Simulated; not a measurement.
# Band gap of HfSeS (1T monolayer (Janus)) from density functionals to GW

Which level of theory is worth its cost for the gap of HfSeS (1T monolayer (Janus))?

Main program and level: unnamed code; density functionals, hybrids and G0W0, plane waves, PAW.

**1. The starting structure**

The cell holds 3 atoms: 1 Hf, 1 S and 1 Se. Cell: a = 3.718 Å, b = 3.718 Å, c = 29.200 Å, α = 90.0°, β = 90.0°, γ = 120.0°. Vacuum lies along c.

The structure was relaxed with PBE. The runs that relaxed it are not among those shown. Spin-orbit coupling is left out unless a step names it. The Coulomb interaction is cut off across the vacuum.

**2. PBE on the 6×6×1 mesh**

Levels along a band path, at the cheap level, show where the edges lie and whether the meshes to come will hold them.

This step: DFT, PBE, plane waves, PAW; PAW set soft_1.

input.yaml reads:

```yaml
crystal:
  lattice:
    - [3.7179336026, 0.0, 0.0]
    - [-1.8589668013, 3.2198249494, 0.0]
    - [0.0, 0.0, 29.2]
  atoms:
    - { symbol: Hf, position: [0.0, 0.0, 0.5040334804] }
    - { symbol: S, position: [0.3333333333, 0.6666666667, 0.5515380749] }
    - { symbol: Se, position: [0.6666666667, 0.3333333333, 0.4484619251] }
  periodic: [true, true, false]
kpoints:
  mp_grid: { grid: [6, 6, 1] }
  band_path:
    path:
      - [0, 0, 0]
      - [0.5, 0, 0]
      - [0.3333333333333, 0.3333333333333, 0]
      - [0, 0, 0]
    npoints: 10
hamiltonian:
  xc: pbe
  pseudopotentials: { kind: paw, paw: { folder: soft_1 } }
scf:
  occupations: { method: fermi_dirac, width: 0.02 }
  n_extra_bands: 5
output:
  eigenvalues: true
  write_density: true
  write_potential: true
  elf: true
  volumetric_format: npy
```

Run with:

```
dft run input.yaml --threads 4 --pin off --max-ram 17510MiB --backend cpu --events-out ev --progress --plain --runs-dir out
```

Numbers of over 12 decimals in the logs are rounded to 6 here.

What it wrote:

```text
scf.n_extra_bands = 5 over 24 filled bands (N_el = 48.0): the run solves 29 bands
Engine: dft, aarch64-unknown-linux-gnu
Pseudopotentials: kind: paw
Pseudopotential: Hf, paw, valence charge 26, recommended cutoff 420 eV (normal), soft_1/Hf.paw
Pseudopotential: S, paw, valence charge 6, recommended cutoff 420 eV (normal), soft_1/S.paw
Pseudopotential: Se, paw, valence charge 16, recommended cutoff 420 eV (normal), soft_1/Se.paw
Functional definition: PBE
  parameter kappa = 0.804
  parameter beta = 0.066725
  exchange = pbe_x(kappa = kappa, mu = beta*pi^2/3)
  correlation = pbe_c(beta = beta)
Crystal: 3 atoms, lattice volume = 349.556 Å³
Basis set: ecut = 420 eV, 6865 PW (Γ)
Bands: 29, of which v1, the nominal top of the filled ones, is band 24 counted from 1 (23 counted from 0)
Symmetry: 6 space group operations
Space group: P3m1 (ITA 156), of the structure as read, at distance tolerance 7.0e-5 Å
k-points: 7 of 36 (time reversal used)
Non-local potential: Hf, projectors of the file, l = 0: 3, l = 1: 2, l = 2: 2, l = 3: 3
Non-local potential: S, projectors of the file, l = 0: 2, l = 1: 2, l = 2: 1
Non-local potential: Se, projectors of the file, l = 0: 2, l = 1: 2, l = 2: 3, l = 3: 1
PAW form: soft (Blöchl's): semilocal exchange-correlation on the pseudo side does not see the compensation charge
PAW one-centre angular grid: Hf, 590 points (default); XC on 64 Gauss nodes
PAW one-centre angular grid: S, 110 points (default); XC on 64 Gauss nodes
PAW one-centre angular grid: Se, 590 points (default); XC on 64 Gauss nodes
Initial density: superposition of atomic densities (neutral atoms: chi_scale 0, normalization atom)
Initial wavefunctions: pseudopotential atomic-orbital guess
Functional: x = pbe(κ = 0.804, μ = 0.219515), c = pbe(β = 0.066725)
SCF iter   1: F=—  HF=-22098.474157 eV  |F-HF|=—  |Δ(HF+E_count)|=         —  Δρ=2.17e-2  dr2=2.73e0  ethr=3.10e-3  ⟨swp⟩=14.9  Hψ=1398  notcnv=0
preconditioner: auto → Resta (q_TF=auto, 1.960 Å⁻¹)  ε∞=1.8  [insulator: Δε(μ)=1.671 eV  Ē_g=11.815 eV  σ=0.020 eV  W_gap=1.00  n_scr=24 (ndim 8)  ℏωp=10.9 eV  f_vac=0.770  D(μ)=0.00/eV (n_scr^D=0)  ε∞_Penn≈1.8  vacuum switching on, ρ_ref=1.0e-2 e/Å³]
SCF iter   2: F=—  HF=-22097.787589 eV  |F-HF|=—  |Δ(HF+E_count)|=   6.87e-1  Δρ=9.09e-3  dr2=4.51e-1  ethr=3.10e-3  ⟨swp⟩=4.9  Hψ=525  notcnv=0  defer=7
SCF iter   3: F=—  HF=-22097.719273 eV  |F-HF|=—  |Δ(HF+E_count)|=   6.83e-2  Δρ=5.08e-3  dr2=1.27e-1  ethr=9.39e-4  ⟨swp⟩=3.9  Hψ=407  notcnv=0  defer=7
SCF iter   4: F=—  HF=-22097.712256 eV  |F-HF|=—  |Δ(HF+E_count)|=   7.02e-3  Δρ=2.53e-3  dr2=6.72e-2  ethr=2.64e-4  ⟨swp⟩=3.9  Hψ=397  notcnv=0  defer=7
SCF iter   5: F=—  HF=-22097.707559 eV  |F-HF|=—  |Δ(HF+E_count)|=   4.70e-3  Δρ=1.24e-3  dr2=1.31e-2  ethr=1.40e-4  ⟨swp⟩=4.0  Hψ=339  notcnv=0  defer=6
SCF iter   6: F=—  HF=-22097.707651 eV  |F-HF|=—  |Δ(HF+E_count)|=   9.21e-5  Δρ=6.15e-4  dr2=2.53e-3  ethr=2.73e-5  ⟨swp⟩=3.1  Hψ=343  notcnv=0  defer=6
SCF iter   7: F=—  HF=-22097.707750 eV  |F-HF|=—  |Δ(HF+E_count)|=   9.86e-5  Δρ=1.70e-4  dr2=1.24e-4  ethr=5.27e-6  ⟨swp⟩=3.0  Hψ=423  notcnv=0  defer=6
SCF iter   8: F=—  HF=-22097.707669 eV  |F-HF|=—  |Δ(HF+E_count)|=   8.06e-5  Δρ=6.57e-5  dr2=1.50e-5  ethr=2.59e-7  ⟨swp⟩=2.7  Hψ=416  notcnv=0  defer=6
SCF iter   9: F=—  HF=-22097.707628 eV  |F-HF|=—  |Δ(HF+E_count)|=   4.16e-5  Δρ=2.05e-5  dr2=1.07e-6  ethr=3.13e-8  ⟨swp⟩=2.9  Hψ=444  notcnv=0  defer=6
SCF iter  10: F=-22097.707628 eV  HF=-22097.707628 eV  |F-HF|=2.65e-8  |Δ(HF+E_count)|=   3.08e-7  Δρ=4.34e-6  dr2=6.17e-8  ethr=2.08e-10  ⟨swp⟩=13.7  Hψ=1102  notcnv=0
SCF 1 converged in 10 iterations: F = -22097.707628 eV  dr2 = 6.17e-8
[...]
NSCF: frozen V_eff on 31 k-points
WARN: The output density's exchange-correlation potential varies sharply where the density is thin. Do not read a vacuum level from v_tot or v_xc, or from such a field of the output density. On a cell that repeats whose density bears no net charge and no dipole along the vacuum's axis use v_es (v_loc + v_h of the components); under efield.dipole_correction with no amplitude use v_es + v_field, which holds any externa [...]
SCF converged after 10 iterations
Free energy (F): -22097.707628 eV
Harris-Foulkes:  -22097.707628 eV  (|F-HF|=2.65e-8)
Internal energy: -22097.707628 eV  (E = F + TS)
E sigma→0 (E₀):  -22097.707628 eV
Fermi energy:    -5.390553 eV
--- Per-component energies (eV) ---
  E_band       = -1308.352928
  E_kinetic    = 620.225235
  E_local      = -115067.894819  (includes V_loc(G=0)·N_el)
  E_nonlocal   = -259.540898
  E_hartree    = 57040.796711
  E_xc         = -439.739316
  E_vxc        = -426.742842  (∫ρ·V_xc dr)
  E_paw        = -10435.664213  (= ΣΔE_a)
  E_vpaw       = -256.010632  (= ΣTr[D̂ρ^β])
  E_aug_tail   = -0.000294  (compensation charges beyond the density's cutoff)
  E_ewald      = 46444.109967
  E_smearing   = -0.000000  (= −TS)
  E_closure    = 0.000000  (closes the sum)
  Σ components = -22097.707628   (vs F -22097.707628, Δ=0.00e0)
--- Band table (eV; the first three rows and the last of 7) ---
  k-point 0: bands = [... 20 lower, -8.6575, -6.9588, -5.8132, -5.8132, -4.1931, -4.1931, -3.5630, -1.2543, ... 1 higher]
  k-point 1: bands = [... 20 lower, -8.5444, -7.4363, -6.5629, -6.4225, -4.3249, -3.4335, -3.0066, -1.5180, ... 1 higher]
  k-point 2: bands = [... 20 lower, -8.5543, -8.4590, -6.9655, -6.8885, -4.7992, -2.6525, -2.4565, -0.7460, ... 1 higher]
  k-point 6: bands = [... 20 lower, -9.2789, -8.0045, -7.9050, -7.8103, -3.5050, -2.8984, -2.6149, -0.6563, ... 1 higher]
```

It took 5 s on 4 threads of Arm Neoverse V2, shared host; peak memory 0.64 GiB; 19 s of CPU time.

In the SCF lines HF is the Harris–Foulkes energy and dr2 the Hartree energy of the density residual, in eV; the loop may stop once dr2 is under the threshold and the program's other checks hold. Hψ counts applications of the Hamiltonian.

Numbers from this step:

```yaml
filled_bands: 24
gap: 0.8535 eV
valence_top_at: Γ
conduction_bottom_at: M
least_direct_gap: 1.620 eV
cell_height: 29.2 Å
thickness_between_outer_atoms: 3.010 Å
ionisation_potential_top_face: 5.797 eV
electron_affinity_top_face: 4.944 eV
```

The gap is indirect, with the least direct gap 0.77 eV higher.

**3. PBE+SOC on the 9×9×1 mesh**

Spin-orbit coupling can split or shift the edges; a non-collinear run measures by how much.

This step: DFT, PBE with spin-orbit coupling, plane waves, PAW; PAW set soft_1.

input.yaml: that of step 2 with these lines changed.

```diff
@@ -11,3 +11,3 @@
 kpoints:
-  mp_grid: { grid: [6, 6, 1] }
+  mp_grid: { grid: [9, 9, 1] }
   band_path:
@@ -21,11 +21,10 @@
   xc: pbe
-  pseudopotentials: { kind: paw, paw: { folder: soft_1 } }
+  pseudopotentials: { kind: paw_fr, paw: { folder: soft_1 } }
 scf:
   occupations: { method: fermi_dirac, width: 0.02 }
-  n_extra_bands: 5
+  n_extra_bands: 10
+magnetization:
+  noncollinear: true
+  spin_orbit: true
 output:
   eigenvalues: true
-  write_density: true
-  write_potential: true
-  elf: true
-  volumetric_format: npy
```

What it wrote:

```text
[...]
non-collinear run that drives no moment, with spin-orbit: no starting moment large enough to seed its density (crystal.atoms[].spin), no starting occupations that ask for one, no magnetisation constraint and no magnetic field, so the semilocal B_xc is pinned to zero
Crystal: 3 atoms, lattice volume = 349.556 Å³
Basis set: ecut = 420 eV, 6865 PW (Γ)
Bands: 58, of which v1, the nominal top of the filled ones, is band 48 counted from 1 (47 counted from 0)
Symmetry: 6 space group operations + 6 with time reversal
[...]
k-points: 12 of 81 (time reversal used)
Projection manifold: j_resolved (fully-relativistic pseudo-atomic orbitals)
[...]
SCF iter   1: F=—  HF=-22117.279796 eV  |F-HF|=—  |Δ(HF+E_count)|=         —  Δρ=2.15e-2  dr2=2.67e0  dr2_m=0.00e0 (ungated)  ethr=3.10e-3  |M|=0.00e0 ∫|m|=0.00e0 μB  |m|>n=0.0e0 m-floor=0.0e0 τ_xc=0.0e0  β_m=0.30  ⟨swp⟩=13.7  Hψ=4559  notcnv=0
[...]
Magnetization: |M| = 0.0000 μB,  M = (+0.0000, +0.0000, +0.0000) μB
Absolute magnetization: 0.0000 μB (∫|m|)
  site 0: m = (+0.0000, +0.0000, +0.0000) μB, |m| = 0.0000 μB  (R = 1.05 Å)
  site 1: m = (+0.0000, +0.0000, +0.0000) μB, |m| = 0.0000 μB  (R = 1.05 Å)
  site 2: m = (+0.0000, +0.0000, +0.0000) μB, |m| = 0.0000 μB  (R = 1.11 Å)
Free energy (F): -22116.537932 eV
[...]
Internal energy: -22116.537932 eV  (E = F + TS)
E sigma→0 (E₀):  -22116.537932 eV
Fermi energy:    -5.323625 eV
[...]
--- Band table (eV; the first three rows and the last of 12) ---
  k-point 0: bands = [... 44 lower, -5.9400, -5.9400, -5.6818, -5.6818, -4.2141, -4.2141, -4.1697, -4.1697, ... 6 higher]
  k-point 1: bands = [... 44 lower, -6.7280, -6.4902, -6.1481, -6.1122, -4.2009, -4.1791, -3.7748, -3.7741, ... 6 higher]
  k-point 2: bands = [... 44 lower, -6.7728, -6.6981, -6.4881, -6.4845, -4.4984, -4.4700, -3.1425, -3.1374, ... 6 higher]
  k-point 11: bands = [... 44 lower, -7.9617, -7.8464, -7.8298, -7.7924, -3.5028, -3.5008, -3.0104, -2.7431, ... 6 higher]
  ° read free of the cell's end (the report's vacuum.weakly_bound_levels)
[key lines of the parts left out:]
SCF converged after 10 iterations
```

Run time: 42 s. Hardware: 4 threads; peak memory 1.8 GiB.

Numbers from this step:

```
filled bands                    : 48
gap                             : 0.7352 eV
valence top at                  : Γ
conduction bottom at            : M
least direct gap                : 1.468 eV
cell height                     : 29.2 Å
thickness between outer atoms   : 3.010 Å
ionisation potential (top face) : 5.674 eV
electron affinity (top face)    : 4.939 eV
```

The gap stands −0.12 eV against PBE.

**4. HSE06 on the 6×6×1 mesh**

HSE06 mixes in a quarter of exact exchange at short range. Exchange couples all pairs of k points, which makes a full band path dear, so levels are read on the mesh and at chosen points.

This step: DFT, HSE06, plane waves, PAW; PAW set soft_1.

input.yaml, the sections that differ from step 3:

```yaml
kpoints:
  mp_grid: { grid: [6, 6, 1] }
  band_path:
    path: [[0.0, 0.0, 0.0], [0.5, 0.0, 0.0], [0.3333333333, 0.3333333333, 0.0]]
    npoints: 1
hamiltonian:
  xc: hse06
  pseudopotentials: { kind: paw, paw: { folder: soft_1 } }
scf:
  occupations: { method: fixed }
  n_extra_bands: 5
  convergence: { dr2_threshold: 1.0e-10 }
# crystal, output: as in step 3
# magnetization: removed
```

What it wrote:

```text
[...]
davidson cushion auto → on  (no smearing: the cushion is to keep the highest requested band from converging to the state above it; pin scf.eigensolver.cushion to override)
Crystal: 3 atoms, lattice volume = 349.556 Å³
Basis set: ecut = 420 eV, 6865 PW (Γ)
Bands: 29, of which v1, the nominal top of the filled ones, is band 24 counted from 1 (23 counted from 0)
Symmetry: 6 space group operations
[...]
k-points: 7 of 36 (time reversal used)
[...]
k-point 0: bands = [... 20 lower, -9.5681, -7.6357, -6.3903, -6.3903, -3.9081, -3.9081, -3.1941, -0.9756, ... 1 higher]
  k-point 1: bands = [... 20 lower, -9.4541, -8.1215, -7.2176, -7.0166, -4.0706, -3.0990, -2.6275, -1.2084, ... 1 higher]
  k-point 2: bands = [... 20 lower, -9.4040, -9.3681, -7.6704, -7.5739, -4.6010, -2.1980, -2.0075, -0.3770, ... 1 higher]
  k-point 6: bands = [... 20 lower, -10.2116, -8.8469, -8.7532, -8.5931, -3.1367, -2.5058, -2.1772, -0.2755, ... 1 higher]
  the weakly bound empty levels are not read free of the cell's end (exact_exchange)
[key lines of the parts left out:]
Free energy (F): -22100.323764 eV
Fermi energy:    -6.390292 eV
```

Elapsed: 68 s, on 4 threads; peak memory 5.1 GiB; 4.2 min of CPU time.

This step gave:

- gap: 1.600 eV
- valence top at: Γ
- conduction bottom at: M
- least direct gap: 2.482 eV
- ionisation potential (top face): 6.346 eV
- electron affinity (top face): 4.745 eV

The gap stands +0.75 eV against PBE.

**5. PBE0 on the 6×6×1 mesh**

PBE0 differs from HSE06 by long-range exchange, so the pair shows what that tail is worth.

This step: DFT, PBE0, plane waves, PAW; PAW set soft_1.

input.yaml: that of step 4 with these lines changed.

```diff
@@ -16,3 +16,3 @@
 hamiltonian:
-  xc: hse06
+  xc: pbe0
   pseudopotentials: { kind: paw, paw: { folder: soft_1 } }
@@ -21,3 +21,2 @@
   n_extra_bands: 5
-  convergence: { dr2_threshold: 1.0e-10 }
 output:
```

What it wrote:

```text
[...]
Crystal: 3 atoms, lattice volume = 349.556 Å³
Basis set: ecut = 420 eV, 6865 PW (Γ)
Bands: 29, of which v1, the nominal top of the filled ones, is band 24 counted from 1 (23 counted from 0)
Symmetry: 6 space group operations
[...]
k-points: 7 of 36 (time reversal used)
[...]
k-point 0: bands = [... 20 lower, -9.9730, -8.0124, -6.7203, -6.7203, -3.5694, -3.5694, -2.8404, -0.6754, ... 1 higher]
  k-point 1: bands = [... 20 lower, -9.8555, -8.4959, -7.5834, -7.3629, -3.7294, -2.7401, -2.2621, -0.8628, ... 1 higher]
  k-point 2: bands = [... 20 lower, -9.8081, -9.7687, -8.0432, -7.9346, -4.2644, -1.8273, -1.6372, -0.0206, ... 1 higher]
  k-point 6: bands = [... 20 lower, -10.6268, -9.2408, -9.1469, -8.9817, -2.7794, -2.1335, -1.8024, 0.0943, ... 1 higher]
  the weakly bound empty levels are not read free of the cell's end (exact_exchange)
[key lines of the parts left out:]
Free energy (F): -22098.142266 eV
Fermi energy:    -6.720325 eV
```

The job ended after 73 s (4 threads; peak memory 5.1 GiB).

Numbers from this step:

| Property | Result |
| --- | --- |
| gap | 2.266 eV |
| valence top at | Γ |
| conduction bottom at | M |
| least direct gap | 3.151 eV |
| ionisation potential (top face) | 6.676 eV |
| electron affinity (top face) | 4.410 eV |

The gap stands +1.41 eV against PBE.

(Continued in part 2 of 2.)

[Paths, hosts, dates, memory and timing lines, banners, echoed tables and standing remarks are left out of the program output.]

[Logs are printed without paths, hosts, clocks, repeated set-up lines and the standing remarks that a program may print on its own settings, such as how far it seeks lower states.]

[Runs of the session that timed out or met a known fault of the program may be left out.]

[Cells called generated may have been cut or substituted from an entry of the Crystallography Open Database or the Materials Project.]

[Hosts, paths, dates, database ids (printed as entryN), source tags and the programs' standing remarks are cut or masked in the printed files.]
